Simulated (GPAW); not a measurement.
## Ballistic transport through a Pt chain with a Sn atom on top of one atom, from relaxation to T(E)

Aim: the conductance of a Pt chain with a Sn atom on top of one atom after relaxation, and whether geometry, basis or functional moves it most.

Program: GPAW 26.7.0. Level of theory: GPAW LCAO, PAW setups; relaxation of the junction within the symmetry of its start, lead ends held, in the first sound run; inputs show where later runs differ. Results are calculated unless marked as measured.

This is a report of a sequence of runs, with most program output left out.

### Step 1. Set-up

The cell holds 18 atoms: 17 Pt and 1 Sn. Its edges and angles: a = 9.000 Å, b = 9.000 Å, c = 40.800 Å, α = 90.0°, β = 90.0°, γ = 90.0°. Regions: left lead, 8 atoms (8 Pt); channel, 2 atoms (1 Pt and 1 Sn); right lead, 8 atoms (8 Pt). Vacuum lies along a and b. The structure is stacked along c, and the current runs across the ab planes.

### Step 2. Relaxation

Transmission follows bond lengths closely, so the atoms between the held lead ends are relaxed first, within whatever symmetry the start has.

The input, run.py:

```python
import json
from ase import Atoms
from ase.constraints import FixAtoms
from ase.optimize import BFGS
from gpaw import GPAW, FermiDirac

device = Atoms(
    ['Pt', 'Pt', 'Pt', 'Pt', 'Pt', 'Pt', 'Pt', 'Pt', 'Pt', 'Sn', 'Pt', 'Pt', 'Pt', 'Pt', 'Pt', 'Pt', 'Pt', 'Pt'],
    positions=[
        [4.50000, 4.50000, 1.20000],
        [4.50000, 4.50000, 3.60000],
        [4.50000, 4.50000, 6.00000],
        [4.50000, 4.50000, 8.40000],
        [4.50000, 4.50000, 10.80000],
        [4.50000, 4.50000, 13.20000],
        [4.50000, 4.50000, 15.60000],
        [4.50000, 4.50000, 18.00000],
        [4.50000, 4.50000, 20.40000],
        [6.94620, 4.50000, 20.40000],
        [4.50000, 4.50000, 22.80000],
        [4.50000, 4.50000, 25.20000],
        [4.50000, 4.50000, 27.60000],
        [4.50000, 4.50000, 30.00000],
        [4.50000, 4.50000, 32.40000],
        [4.50000, 4.50000, 34.80000],
        [4.50000, 4.50000, 37.20000],
        [4.50000, 4.50000, 39.60000]],
    cell=[[9.0, 0.0, 0.0], [0.0, 9.0, 0.0], [0.0, 0.0, 40.8]],
    pbc=True)

device.set_constraint(FixAtoms([0, 1, 2, 3, 4, 5, 6, 11, 12, 13, 14, 15, 16, 17]))
device.calc = GPAW(mode='lcao', basis='dzp', xc='PBE', h=0.18,
                   kpts={'size': (1, 1, 2), 'gamma': True},
                   symmetry={'tolerance': 1e-3, 'extra_ids': [1, 1, 1, 1, 1, 1, 1, 0, 0, 0, 0, 1, 1, 1, 1, 1, 1, 1]},
                   occupations=FermiDirac(0.1), maxiter=250,
                   mixer=dict(beta=0.1, nmaxold=8, weight=100.0),
                   convergence=dict(density=0.0001), txt='relax.txt')
path = []
opt = BFGS(device, maxstep=0.15)
opt.attach(lambda: path.append((device.get_potential_energy(), device.positions.tolist(), device.get_forces().tolist())))
relaxed = bool(opt.run(fmax=0.05, steps=50))
json.dump(dict(relaxed=relaxed, path=path, positions=device.positions.tolist(), moments=device.get_magnetic_moments().tolist(),
               forces=device.get_forces(apply_constraint=False).tolist()), open('result.json', 'w'))
```

Command:

```sh
$ OMP_NUM_THREADS=1 OPENBLAS_NUM_THREADS=1 python run.py
```

Run time: 26 min. Hardware: 1 thread of Arm Neoverse V2, shared host; peak memory 2.1 GiB.

Relaxation path:

```csv
step,energy less that of the first step (eV),largest force (eV/Å)
1,0.0000,1.1392
2,-0.0392,0.8878
3,-0.1211,0.9374
4,-0.1988,1.6502
5,-0.3597,2.9430
6,-0.5235,3.5972
7,-0.7818,3.0937
8,-1.2380,1.6897
9,-1.4355,0.7903
10,-1.4515,0.1955
11,-1.4543,0.1345
12,-1.4554,0.1189
13,-1.4470,0.2697
14,-1.4556,0.0531
15,-1.4558,0.0450
```

The atoms that moved most (Å):

```csv
atom,dx,dy,dz,length
Pt9,-0.529,0.000,0.000,0.529
Pt8,0.506,0.000,0.084,0.513
Pt11,0.506,0.000,-0.084,0.513
Sn10,-0.392,0.000,0.000,0.392
```

The relaxation lowered the energy of the cell by 1.46 eV (energies extrapolated to zero smearing; the optimiser's log prints free energies). The largest force left on a free atom is 0.045 eV/Å.

### Step 3. Double-zeta polarised basis

Localised orbitals split the wire into layers that couple to their neighbours alone, which is what the Green's function method needs; double zeta with polarisation is the usual level for numbers.

This step: GPAW LCAO, PAW setups; Landauer transmission from Green's functions with principal layers (ASE), zero bias (GPAW 26.7.0).

The input, run.py:

```python
import json
import numpy as np
from ase import Atoms
from ase.transport.calculators import TransportCalculator
from gpaw import GPAW, FermiDirac
from gpaw.lcao.tools import get_lcao_hamiltonian
from scipy.linalg import eigh

# The junction with lead layers at both ends, along the third cell vector
device = Atoms(
    ['Pt', 'Pt', 'Pt', 'Pt', 'Pt', 'Pt', 'Pt', 'Pt', 'Pt', 'Sn', 'Pt', 'Pt', 'Pt', 'Pt', 'Pt', 'Pt', 'Pt', 'Pt'],
    positions=[
        [4.50000, 4.50000, 1.20000],
        [4.50000, 4.50000, 3.60000],
        [4.50000, 4.50000, 6.00000],
        [4.50000, 4.50000, 8.40000],
        [4.50000, 4.50000, 10.80000],
        [4.50000, 4.50000, 13.20000],
        [4.50000, 4.50000, 15.60000],
        [5.00628, 4.50000, 18.08356],
        [3.97065, 4.50000, 20.40000],
        [6.55403, 4.50000, 20.40000],
        [5.00628, 4.50000, 22.71644],
        [4.50000, 4.50000, 25.20000],
        [4.50000, 4.50000, 27.60000],
        [4.50000, 4.50000, 30.00000],
        [4.50000, 4.50000, 32.40000],
        [4.50000, 4.50000, 34.80000],
        [4.50000, 4.50000, 37.20000],
        [4.50000, 4.50000, 39.60000]],
    cell=[[9.0, 0.0, 0.0], [0.0, 9.0, 0.0], [0.0, 0.0, 40.8]],
    pbc=True)

# One principal layer of the lead: the first 5 atoms of the device
lead = Atoms(
    ['Pt', 'Pt', 'Pt', 'Pt', 'Pt'],
    positions=[
        [4.50000, 4.50000, 1.20000],
        [4.50000, 4.50000, 3.60000],
        [4.50000, 4.50000, 6.00000],
        [4.50000, 4.50000, 8.40000],
        [4.50000, 4.50000, 10.80000]],
    cell=[[9.0, 0.0, 0.0], [0.0, 9.0, 0.0], [0.0, 0.0, 12.0]],
    pbc=True)

settings = dict(mode='lcao', basis='dzp', xc='PBE', h=0.2,
                occupations=FermiDirac(0.1), maxiter=250,
                mixer=dict(beta=0.1, nmaxold=8, weight=100.0),
                convergence=dict(density=0.0001))
energies = np.arange(-2, 2 + 1e-9, 0.025)
eta = 0.0001
n1, n2 = 1, 1
# k and -k transmit alike, so half of the mesh across the current serves
mesh = [(i, j) for i in range(n1) for j in range(n2) if (i, j) <= (-i % n1, -j % n2)]
weights = np.array([1 if (i, j) == (-i % n1, -j % n2) else 2 for i, j in mesh]) / (n1 * n2)

# [... helper functions left out ...]
fermi_lead = ground_state(lead, (1, 1, 10), 'lead.txt')
fermi_device = ground_state(device, (1, 1, 2), 'device.txt')
# [... loop over the mesh left out, but for ...]
        # Shift the lead onto the potential of the device's first layer
        shift = ((H[:, 0, 0] - H0[:, 0, 0]) / S0[0, 0]).real.mean()
# [...]
kT = 8.617333e-5 * 300
bias = [0.1, 0.2, 0.5, 1.0, 1.5, 2.0]
# [... integrals and printing left out ...]
```

Wall time 3.8 min (1 thread); peak memory 1.6 GiB.

Numbers from this step:

- conductance: 2.208 G₀
- thermopower: 8.828 μV/K
- largest coupling past the next principal layer: 8.09e-6 eV
- largest misfit of the first principal layer: 0.1517 eV
- shift that aligns the lead: -8.53e-4 eV
- basis functions of the junction: 482
- basis functions of a principal layer: 135
- transmission at the Fermi level (one spin): 2.205

One spin. The transmission, zone mean by energy, zero at the Fermi level:

energy (eV), transmission, zone mean and a bar:
```
   -2.000       0.92 #######
   -1.800       0.93 #######
   -1.600       0.96 #######
   -1.500       1.95 #################
   -1.400       1.71 ###############
   -1.200       1.90 #################
   -1.050       2.88 ###########################
   -1.000       2.61 ########################
   -0.800       2.97 ############################
   -0.600       3.15 ##############################
   -0.525       3.18 ##############################
   -0.400       2.97 ############################
   -0.200       2.50 #######################
   -0.150       2.57 ########################
    0.000       2.20 ####################
    0.200       1.74 ###############
    0.400       1.43 ############
    0.600       1.20 ##########
    0.800       0.79 ######
    1.000       0.75 #####
    1.200       0.69 ####
    1.400       0.61 ####
    1.600       0.51 ###
    1.800       0.38 #
    2.000       0.25
```

Not self-consistent under bias; the bias window is split evenly. The current through one cell, from the zero-bias transmission by bias:

```csv
bias (V),"current through one cell, from the zero-bias transmission (μA)"
0.100,17.1
0.200,34.2
0.500,83.1
1.000,164
1.500,246
2.000,315
```

The transmission of the three most open eigenchannels by energy, zero at the Fermi level:

```csv
energy (eV),channel 1,channel 2,channel 3
-2.000,0.871,0.0525,4.5e-4
-1.800,0.874,0.0568,0.00338
-1.600,0.894,0.0688,3.5e-4
-1.400,0.996,0.544,0.0999
-1.200,0.985,0.287,0.284
-1.000,0.958,0.606,0.585
-0.800,0.807,0.777,0.684
-0.600,0.948,0.944,0.866
-0.400,0.986,0.933,0.875
-0.200,0.995,0.842,0.638
0.000,0.978,0.777,0.425
0.200,0.971,0.461,0.303
0.400,0.978,0.254,0.200
0.600,0.997,0.104,0.102
0.800,0.791,5.1e-7,2.5e-10
1.000,0.747,5.1e-7,0
1.200,0.690,5.2e-7,0
1.400,0.611,5.3e-7,0
1.600,0.509,5.4e-7,0
1.800,0.384,5.5e-7,0
2.000,0.252,5.5e-7,0
```

Couplings past the next layer reach 8.1e-6 eV, small enough to drop; the matrix elements of the cell's first layer differ from the bulk lead's by up to 0.15 eV. That layer keeps its own values in the calculation, and only beyond it is the lead taken as perfect. The Fermi levels of lead and junction count from different zeros of potential, one for each periodic cell; with both set to zero, the small remaining shift is what aligns them. Without spin-orbit coupling, which is large for these atoms, channel counts and T are those of the scalar-relativistic bands. By hand: G = 2.208 × 77.48 μS = 171 μS, a resistance of 5.85 kΩ; at 0.1 V a linear junction would pass 17.1 μA, and the integral over the bias window gives 17.1 μA. Mott's formula, S = -(π²/3)(k_B²T/e) d ln T/dE, has the prefactor 7.33 μV/K·eV at 300 K; T = 2.276 at -0.025 eV and 2.136 at 0.025 eV give a slope of -1.27 per eV and S = 9.28 μV/K, beside 8.83 μV/K from the thermal integral, which interpolates the same grid.

### Step 4. GPAW, szp: basis = "szp(dzp)"

The second zeta is dropped, the polarisation orbitals stay.

Edit run.py of step 3 so:

```diff
@@ -45,3 +45,3 @@
 
-settings = dict(mode='lcao', basis='dzp', xc='PBE', h=0.2,
+settings = dict(mode='lcao', basis='szp(dzp)', xc='PBE', h=0.2,
                 occupations=FermiDirac(0.1), maxiter=250,
```

Elapsed: 1.8 min, on 1 thread; peak memory 1.5 GiB.

Numbers from this step:

```yaml
conductance: 2.202 G₀
thermopower: 9.291 μV/K
largest_coupling_past_the_next_principal_layer: 8.13e-6 eV
largest_misfit_of_the_first_principal_layer: 0.1374 eV
shift_that_aligns_the_lead: -0.002941 eV
basis_functions_of_the_junction: 269
basis_functions_of_a_principal_layer: 75
transmission_at_the_fermi_level_one_spin: 2.199
```

One spin. Transmission, zone mean against energy, zero at the Fermi level:

energy (eV), transmission, zone mean and a bar:
```
   -2.000       0.91 #######
   -1.800       0.92 #######
   -1.600       0.96 #######
   -1.400       1.70 ###############
   -1.225       2.12 ###################
   -1.200       1.93 #################
   -1.025       2.83 ##########################
   -1.000       2.66 ########################
   -0.800       2.90 ###########################
   -0.600       3.18 ##############################
   -0.550       3.21 ##############################
   -0.400       2.98 ############################
   -0.200       2.54 #######################
   -0.150       2.59 ########################
    0.000       2.20 ####################
    0.200       1.71 ###############
    0.400       1.39 ############
    0.600       1.14 #########
    0.800       0.79 ######
    1.000       0.74 #####
    1.200       0.68 ####
    1.400       0.59 ####
    1.600       0.49 ###
    1.800       0.36 #
    2.000       0.23
```

Not self-consistent under bias; the bias window is split evenly. The current through one cell, from the zero-bias transmission by bias:

```csv
bias (V),"current through one cell, from the zero-bias transmission (μA)"
0.100,17.1
0.200,34.2
0.500,83.1
1.000,163
1.500,244
2.000,311
```

Table of transmission of the three most open eigenchannels by energy, zero at the Fermi level:

```csv
energy (eV),channel 1,channel 2,channel 3
-2.000,0.865,0.0467,8.3e-4
-1.800,0.870,0.0489,0.00251
-1.600,0.895,0.0562,0.00821
-1.400,0.995,0.574,0.0822
-1.200,0.939,0.477,0.252
-1.000,0.972,0.736,0.579
-0.800,0.811,0.761,0.674
-0.600,0.946,0.944,0.883
-0.400,0.982,0.921,0.891
-0.200,0.996,0.846,0.677
0.000,0.972,0.771,0.432
0.200,0.965,0.445,0.295
0.400,0.979,0.226,0.183
0.600,0.994,0.0759,0.0707
0.800,0.794,6.5e-8,2.5e-11
1.000,0.741,6.6e-8,0
1.200,0.676,6.7e-8,0
1.400,0.592,6.7e-8,0
1.600,0.486,6.8e-8,0
1.800,0.362,6.7e-8,0
2.000,0.234,6.6e-8,0
```

The conductance, 2.20 G₀, lies 0.3 % below that of the dzp run.

### Step 5. Minimal basis

The minimal basis is the cheapest rung: no second zeta and no polarisation.

Edit run.py of step 4 so:

```diff
@@ -45,3 +45,3 @@
 
-settings = dict(mode='lcao', basis='szp(dzp)', xc='PBE', h=0.2,
+settings = dict(mode='lcao', basis='sz(dzp)', xc='PBE', h=0.2,
                 occupations=FermiDirac(0.1), maxiter=250,
```

Elapsed: 86 s, on 1 thread; peak memory 1.4 GiB.

Numbers from this step:

```
conductance                                             : 2.237 G₀
thermopower                                             : 8.979 μV/K
largest coupling past the next principal layer          : 8.11e-6 eV
largest misfit of the first principal layer             : 0.05691 eV
shift that aligns the lead                              : -8.94e-4 eV
basis functions of the junction                         : 213
basis functions of a principal layer                    : 60
transmission at the Fermi level (one spin)              : 2.236
open channels of the lead at the Fermi level (one spin) : 4
```

The conductance, 2.24 G₀, lies 1.3 % above that of the dzp run.

### Step 6. LDA in the dzp basis: xc = "LDA"

Back in the dzp basis, the functional changes from PBE to LDA, to set the spread between functionals beside that between bases.

Edit run.py of step 5 so:

```diff
@@ -45,3 +45,3 @@
 
-settings = dict(mode='lcao', basis='sz(dzp)', xc='PBE', h=0.2,
+settings = dict(mode='lcao', basis='dzp', xc='LDA', h=0.2,
                 occupations=FermiDirac(0.1), maxiter=250,
```

Wall time 3.5 min (1 thread); peak memory 1.6 GiB.

This step gave:

| Property | Result |
| --- | --- |
| conductance | 2.232 G₀ |
| thermopower | 8.899 μV/K |
| largest coupling past the next principal layer | 8.32e-6 eV |
| largest misfit of the first principal layer | 0.1484 eV |
| shift that aligns the lead | -0.002138 eV |
| basis functions of the junction | 482 |
| basis functions of a principal layer | 135 |
| transmission at the Fermi level (one spin) | 2.230 |

The conductance, 2.23 G₀, lies 1.1 % above that of the dzp run.

### Step 7. Without the relaxation: geometry = "as built"

The dzp basis with PBE on the structure as first built shows what the relaxation was worth.

Edit run.py of step 6 so:

```diff
@@ -19,6 +19,6 @@
         [4.50000, 4.50000, 15.60000],
-        [5.00628, 4.50000, 18.08356],
-        [3.97065, 4.50000, 20.40000],
-        [6.55403, 4.50000, 20.40000],
-        [5.00628, 4.50000, 22.71644],
+        [4.50000, 4.50000, 18.00000],
+        [4.50000, 4.50000, 20.40000],
+        [6.94620, 4.50000, 20.40000],
+        [4.50000, 4.50000, 22.80000],
         [4.50000, 4.50000, 25.20000],
@@ -45,3 +45,3 @@
 
-settings = dict(mode='lcao', basis='dzp', xc='LDA', h=0.2,
+settings = dict(mode='lcao', basis='dzp', xc='PBE', h=0.2,
                 occupations=FermiDirac(0.1), maxiter=250,
```

It took 3.6 min on 1 thread; peak memory 1.6 GiB.

Numbers from this step:

* conductance: 3.382 G₀
* thermopower: 2.563 μV/K
* largest coupling past the next principal layer: 8.09e-6 eV
* largest misfit of the first principal layer: 0.03587 eV
* shift that aligns the lead: -0.001212 eV
* transmission at the Fermi level (one spin): 3.390

One spin. Table of transmission, zone mean by energy, zero at the Fermi level:

energy (eV), transmission, zone mean and a bar:
```
   -2.000       2.75 ####################
   -1.900       2.76 ####################
   -1.800       2.24 ################
   -1.700       2.75 ####################
   -1.600       2.57 ###################
   -1.500       3.52 ##########################
   -1.400       3.55 ##########################
   -1.300       3.55 ##########################
   -1.200       3.84 ############################
   -1.100       3.94 #############################
   -1.000       4.03 #############################
   -0.900       4.13 ##############################
   -0.800       4.03 #############################
   -0.700       3.88 ############################
   -0.600       3.83 ############################
   -0.500       3.82 ############################
   -0.400       3.77 ###########################
   -0.300       3.59 ##########################
   -0.200       3.52 ##########################
   -0.100       3.47 #########################
    0.000       3.39 #########################
    0.100       3.24 ########################
    0.200       3.02 ######################
    0.300       2.75 ####################
    0.400       2.72 ####################
    0.500       2.65 ###################
    0.600       2.50 ##################
    0.700       1.90 ##############
    0.800       0.74 #####
    0.900       0.67 #####
    1.000       0.58 ####
    1.100       0.46 ###
    1.200       0.31 ##
    1.300       0.15 #
    1.400       0.03 
    1.500       0.00 
    1.600       0.07 
    1.700       0.16 #
    1.800       0.21 #
    1.900       0.11 #
    2.000       0.35 ###
```

The conductance, 3.38 G₀, lies 53 % above that of the dzp run.

### Step 8. All levels side by side

Times are for 1 thread of Arm Neoverse V2, shared host. The series side by side:

```csv
no.,run,conductance (G₀),time,memory (GiB)
1,dzp,2.208,3.8 min,1.6
2,szp,2.202,1.8 min,1.5
3,sz,2.237,86 s,1.4
4,dzp LDA,2.232,3.5 min,1.6
5,asbuilt,3.382,3.6 min,1.6
```

### Step 9. Comparison

The curves are compared point by point over the common energies.

This step: comparison of transmission and cost over codes, levels and geometry (GPAW 26.7.0).

Ladder, by row:

```csv
step,code,T at the Fermi level (sum over the listed spins),conductance (G0),r.m.s. T(E) from the first,wall time (s),peak memory (GiB),threads
dzp,GPAW,2.205,2.208,0,225.6,1.57,1
szp,GPAW,2.199,2.202,0.169,110,1.5,1
sz,GPAW,2.236,2.237,0.1607,85.87,1.45,1
dzp-LDA,GPAW,2.23,2.232,0.1052,211,1.57,1
asbuilt,GPAW,3.39,3.382,1.167,213.4,1.57,1
```

(Part 1 of 2 ends here.)

[Logs are printed without paths, hosts, clocks, repeated set-up lines and the standing remarks that a program may print on its own settings, such as how far it seeks lower states.]

[Hosts, paths, dates, database ids (printed as entryN), source tags and the programs' standing remarks are cut or masked in the printed files.]
